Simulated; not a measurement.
# Band gap of PtSe2/PtSe2 (commensurate twisted bilayer) from density functionals to GW, part 2 of 2

Aim: the gap of PtSe2/PtSe2 (commensurate twisted bilayer) at several levels of theory on one structure, with the time that each takes.

Density functionals, hybrids and G0W0, plane waves, PAW. Known limits of the many-body steps: finite bands, screening cutoff and k mesh; no spin-orbit coupling in G0W0; no spin polarisation.

So far. Step 3 (PBE+SOC on the 3×3×1 mesh): Over mesh and listed points the gap is 0.571 eV, in a supercell, where edges may be folded. PBE+SOC against PBE: 0.571 − 0.609 = −0.038 eV, with the same mesh, set of files (read in its fully relativistic form for the spin-orbit run) and cutoff, and both edges at the same k points.

**5. G0W0@PBE, 3×3×1 mesh, 1933 empty bands, screening to 52 eV, PAW set soft_1 files**

G0W0 replaces the xc potential by a self-energy built once from the orbitals of the start. Levels are corrected in the window of bands that the input names, at points of the mesh.

This step: G0W0 on PBE, plane waves, PAW; PAW set soft_1.

The input, input.yaml:

```yaml
crystal:
  lattice:
    - [9.8951099034, 0.0, 0.0]
    - [-4.9475549517, 8.5694165496, 0.0]
    - [0.0, 0.0, 39.7]
  atoms:
    - { symbol: Pt, position: [0.380656822, 0.4755950478, 0.429612813] }
    - { symbol: Pt, position: [0.5244049522, 0.9050617742, 0.429612813] }
    - { symbol: Pt, position: [0.6666666667, 0.3333333333, 0.4288249824] }
    - { symbol: Pt, position: [0.8083103978, 0.7627422374, 0.4288508694] }
    - { symbol: Pt, position: [0.9544318397, 0.1916896022, 0.4288508694] }
    - { symbol: Pt, position: [0.0949382258, 0.619343178, 0.429612813] }
    - { symbol: Pt, position: [0.2372577626, 0.0455681603, 0.4288508694] }
    - { symbol: Se, position: [0.5711762349, 0.7141598695, 0.4624183261] }
    - { symbol: Se, position: [0.7189287298, 0.1456607157, 0.4613523405] }
    - { symbol: Se, position: [0.8543392843, 0.5732680141, 0.4613523405] }
    - { symbol: Se, position: [0.0, 0.0, 0.4619622182] }
    - { symbol: Se, position: [0.1429836347, 0.4288237651, 0.4624183261] }
    - { symbol: Se, position: [0.2858401305, 0.8570163653, 0.4624183261] }
    - { symbol: Se, position: [0.4267319859, 0.2810712702, 0.4613523405] }
    - { symbol: Se, position: [0.6175530008, 0.5239658452, 0.3961585411] }
    - { symbol: Se, position: [0.7618999003, 0.9545603029, 0.3959478065] }
    - { symbol: Se, position: [0.9064128444, 0.3824469992, 0.3961585411] }
    - { symbol: Se, position: [0.0454396971, 0.8073395975, 0.3959478065] }
    - { symbol: Se, position: [0.1926604025, 0.2381000997, 0.3959478065] }
    - { symbol: Se, position: [0.3333333333, 0.6666666667, 0.3970795916] }
    - { symbol: Se, position: [0.4760341548, 0.0935871556, 0.3961585411] }
    - { symbol: Pt, position: [0.8089283812, 0.0473234887, 0.570387187] }
    - { symbol: Pt, position: [0.0960755708, 0.4749770644, 0.5711491306] }
    - { symbol: Pt, position: [0.3789014937, 0.9039244292, 0.5711491306] }
    - { symbol: Pt, position: [0.6666666667, 0.3333333333, 0.5711750176] }
    - { symbol: Pt, position: [0.9526765113, 0.7616048925, 0.570387187] }
    - { symbol: Pt, position: [0.2383951075, 0.1910716188, 0.570387187] }
    - { symbol: Pt, position: [0.5250229356, 0.6210985063, 0.5711491306] }
    - { symbol: Se, position: [0.571433433, 0.8593270692, 0.6040521935] }
    - { symbol: Se, position: [0.8572991785, 0.2842196675, 0.6038414589] }
    - { symbol: Se, position: [0.1406729308, 0.7121063638, 0.6040521935] }
    - { symbol: Se, position: [0.426920489, 0.1427008215, 0.6038414589] }
    - { symbol: Se, position: [0.7157803325, 0.573079511, 0.6038414589] }
    - { symbol: Se, position: [0.0, 0.0, 0.6029204084] }
    - { symbol: Se, position: [0.2878936362, 0.428566567, 0.6040521935] }
    - { symbol: Se, position: [0.6144046035, 0.0933986525, 0.5386476595] }
    - { symbol: Se, position: [0.9066013475, 0.521005951, 0.5386476595] }
    - { symbol: Se, position: [0.1903496987, 0.9525067971, 0.5375816739] }
    - { symbol: Se, position: [0.478994049, 0.3855953965, 0.5386476595] }
    - { symbol: Se, position: [0.7621570985, 0.8096503013, 0.5375816739] }
    - { symbol: Se, position: [0.0474932029, 0.2378429015, 0.5375816739] }
    - { symbol: Se, position: [0.3333333333, 0.6666666667, 0.5380377818] }
  periodic: [true, true, false]
kpoints:
  mp_grid: { grid: [3, 3, 1] }
hamiltonian:
  xc: pbe
  pseudopotentials: { kind: paw, paw: { folder: soft_1 } }
scf:
  occupations: { method: fixed }
  convergence: { dr2_threshold: 1.0e-10 }
gw:
  n_empty_bands: 1933
  ecut_chi: 52.0
  qp_bands: [v4, c4]
  qp_kpoints: band_edges
  screening: { model: contour_deformation }
```

Started as:

```
$ dft run input.yaml --threads 32 --pin off --max-ram 82944MiB --backend cuda --events-out ev --progress --plain --runs-dir out --devices 1 --max-vram 78GiB
```

Numbers of over 12 decimals in the logs are rounded to 6 here.

What it wrote:

```text
GPUs: using 1 of 1 available (devices: 1).
[...]
Crystal: 42 atoms, lattice volume = 3366.374 Å³
Basis set: ecut = 420 eV, 65941 PW (Γ)
Bands: 420, of which v1, the nominal top of the filled ones, is band 350 counted from 1 (349 counted from 0)
Symmetry: 6 space group operations
[...]
k-points: 3 of 9 (time reversal used)
[...]
0   354     -4.1809   -16.2323    -2.3895   -19.2579  0.7182    -3.5174    -3.5449  root
[...]
2   351     -4.4452   -16.4031    -2.1386   -19.1594  0.7266    -3.8031    -3.8275  root
     2   352     -4.4244   -16.3991    -2.1679   -19.1887  0.7261    -3.7770    -3.8027  root
     2   353     -4.4244   -16.3991    -2.1679   -19.1887  0.7261    -3.7770    -3.8027  root
     2   354     -4.0043   -16.2205    -2.6453   -19.5314  0.7116    -3.3090    -3.3388  root
[key lines of the parts left out:]
SCF converged after 19 iterations
Free energy (F): -328496.506209 eV
Fermi energy:    -5.093085 eV
```

The job ended after 2.8 min (1 × NVIDIA GB200 (shared by 2 runs) with 32 threads of Arm Neoverse V2, shared host; peak memory 20 GiB).

Numbers from this step:

- bands summed: 2283
- plane waves in the screening matrix: 2825
- G0W0 gap over the corrected points: 1.176 eV
- k of the valence top: 0, 0.3333, 0
- k of the conduction bottom: 0.3333, 0.3333, 0
- starting gap on the mesh: 0.6479 eV
- Z at the valence top: 0.7177
- Z at the conduction bottom: 0.7266
- least direct G0W0 gap over the corrected points: 1.282 eV

Over all 3 irreducible mesh points the G0W0 gap is 1.176 eV, in a supercell, where edges may be folded. The PBE gap of this run on the mesh is 0.648 eV. The two states that bound the G0W0 gap lie that far apart at the start, so the correction of the gap is 1.176 − 0.648 = +0.528 eV.

**6. The ladder**

Each gap is the least one over the points named; times are wall times on shared hosts, not benchmarks. A G0W0 time includes the run's own self-consistent start. Runs with listed points see these and the mesh alone, so an edge that moves elsewhere is missed.

| level | mesh | files, cutoff | bands summed, screening | points | gap (eV) | valence top | conduction bottom | least direct gap (eV) | time |
| --- | --- | --- | --- | --- | --- | --- | --- | --- | --- |
| PBE | 3×3×1 | soft_1 PAW, 420 eV | - | mesh and path | 0.609 | (0.350, 0.000, 0.000) | (0.383, 0.233, 0.000) | 0.697 | 13 s |
| PBE+SOC | 3×3×1 | soft_1 PAW, 420 eV | - | mesh and listed points | 0.571 | (0.350, 0.000, 0.000) | (0.383, 0.233, 0.000) | 0.670 | 23 s |
| HSE06 | 3×3×1 | soft_1 PAW, 420 eV | - | mesh and listed points | 1.119 | (0.350, 0.000, 0.000) | (0.383, 0.233, 0.000) | 1.210 | 6.9 min |
| G0W0@PBE | 3×3×1 | soft_1 PAW, 420 eV | 2283, 52 eV | all 3 irreducible mesh points | 1.176 | (0.000, 0.333, 0.000) | (0.333, 0.333, 0.000) | 1.282 | 2.8 min |

**7. Results**

```
PBE, over mesh and path                      : 0.609 eV
PBE+SOC, over mesh and listed points         : 0.571 eV
HSE06, over mesh and listed points           : 1.119 eV
G0W0@PBE, over all 3 irreducible mesh points : 1.176 eV
known limits                                 : finite bands, screening cutoff and k mesh; no spin-orbit coupling in G0W0; no spin polarisation
```

**Reading.** The rows run from 0.571 eV (PBE+SOC) to 1.176 eV (G0W0@PBE). They differ in the points over which the gap was sought as well as in level, so only pairs that share these are like for like. PBE+SOC against PBE: 0.571 − 0.609 = −0.038 eV, with the same mesh, set of files (read in its fully relativistic form for the spin-orbit run) and cutoff, and both edges at the same k points. The spin-orbit run sees mesh and listed points alone, so its gap is an upper bound: the coupling can move an edge off these points, the more so as this crystal has no centre of inversion, and the change over the zone, its sign included where it is small, is not known. HSE06 against PBE: 1.119 − 0.609 = +0.510 eV, with the same mesh, files and cutoff, and both edges at the same k points. G0W0@PBE moves the gap of its own start on the mesh by 1.176 − 0.648 = +0.528 eV, between the same two levels. No level off the mesh was corrected, so the G0W0 gap over the whole zone is not known from these runs. What spin-orbit coupling does to the G0W0 levels was not computed, so no sum with the G0W0 gap is formed. For G0W0@PBE: no second run with other bands and screening cutoff is shown, so the distance to the basis limit is not known. The G0W0 runs are scalar-relativistic. The runs have no spin polarisation, and the cell holds Pt; whether a magnetic state lies lower is not shown here. Where d states form a band edge, one-shot GW is known to depend on its start; the orbital character of the edges was not analysed here. No pair of G0W0 runs that differ in the mesh alone is shown (3×3×1 is a supercell whose nearest images lie 30 Å apart), so the error from the mesh is not known here. G0W0 is shown with one set of atomic data (soft_1 PAW), so the error from the files is not known here. Failed or unusable runs of this series, left out of the table: G0W0@HSE06 (3×3×1 mesh, soft_1 PAW files, 898 empty bands) was refused by the program for memory.

[Paths, hosts, dates, memory and timing lines, banners, echoed tables and standing remarks are left out of the program output.]

[Logs are printed without paths, hosts, clocks, repeated set-up lines and the standing remarks that a program may print on its own settings, such as how far it seeks lower states.]

[Runs of the session that timed out or met a known fault of the program may be left out.]

[Cells called generated may have been cut or substituted from an entry of the Crystallography Open Database or the Materials Project.]

[Hosts, paths, dates, database ids (printed as entryN), source tags and the programs' standing remarks are cut or masked in the printed files.]
